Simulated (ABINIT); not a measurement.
**YAlS3 (Pm-3m): zone-centre phonons**

Symmetry: Pm-3m, No. 221, cubic system. Conventional cell: a = 4.536 Å, b = 4.536 Å, c = 4.536 Å, α = 90.00°, β = 90.00°, γ = 90.00°. Nearest to Y lie 12 S at 3.21 Å. Al has 6 S at 2.27 Å nearest. Nearest to S lie 2 Al at 2.27 Å and 4 Y at 3.21 Å. Farther neighbours and most contacts between anions are not listed.

```
Y Al S
1.0
     4.53567    0.00000    0.00000
     0.00000    4.53567    0.00000
     0.00000    0.00000    4.53567
Y Al S
1 1 3
Direct
  0.00000 0.00000 0.00000
  0.50000 0.50000 0.50000
  0.50000 0.50000 0.00000
  0.50000 0.00000 0.50000
  0.00000 0.50000 0.50000
```

* method: DFT LDA, scalar-relativistic, plane waves, PseudoDojo norm-conserving pseudopotentials
* program: ABINIT 10.8.3
* settings of one run: cutoff 38 Ha, 6×6×6 k-mesh, ecutsm 3 Ha, nonlocal form spherical harmonics, Gaussian occupations, smearing width 0.01 Ha, q point (0, 0, 0), tolvrs 1.00e-10
* notes: The structure was built from a prototype and need not be the compound’s stable phase. In a metal the frequencies hang on the k mesh and the smearing, most of all near Kohn anomalies.
* space group after relaxation: Pm-3m
* volume per atom: 18.7 Å³
* highest optical zone-centre mode (no LO-TO term): 480.5 cm⁻¹
* lowest optical zone-centre mode: -169.4 cm⁻¹
* imaginary optical modes at the zone centre (no q mesh in this session): yes

At the LDA level the optical modes of YAlS3 (Pm-3m) at the zone centre run from 169i to 480 cm⁻¹, so the structure is a saddle point, with 6 modes beyond 10i cm⁻¹ there. These are harmonic frequencies at zero temperature: anharmonic shifts and linewidths and thermal expansion are left out.

Measured cost of this study's runs, whether or not they are used above (ABINIT, LDA, YAlS3, 5 atoms), on shared hosts:

| run | k-mesh | cutoff | hardware | wall time |
| --- | --- | --- | --- | --- |
| single point | 4×4×4 | 38 Ha | 4 MPI ranks of Arm Neoverse V2 | 19 s |
| relax cell and atoms | 4×4×4 | 30.4 Ha | 4 MPI ranks of Arm Neoverse V2 | 65 s |
| relax cell and atoms | 6×6×6 | 38 Ha | 4 MPI ranks of Arm Neoverse V2 | 1.8 min |
| single point | 6×6×6 | 38 Ha | 4 MPI ranks of Arm Neoverse V2 | 33 s |
| zone-centre linear response | 6×6×6 | 38 Ha | 4 MPI ranks of Arm Neoverse V2 | 3.9 min |
| zone-centre analysis | 6×6×6 | 38 Ha | 1 thread of Arm Neoverse V2 | 0.52 s |

Each time is that of one step. Some steps read the files of earlier runs, which need not all be listed here.

[Host names and launcher messages were left out of these logs when they were recorded.]

[Logs are printed without paths, hosts, clocks, repeated set-up lines and the standing remarks that a program may print on its own settings, such as how far it seeks lower states.]

[Hosts, paths, dates, database ids (printed as entryN), source tags and the programs' standing remarks are cut or masked in the printed files.]
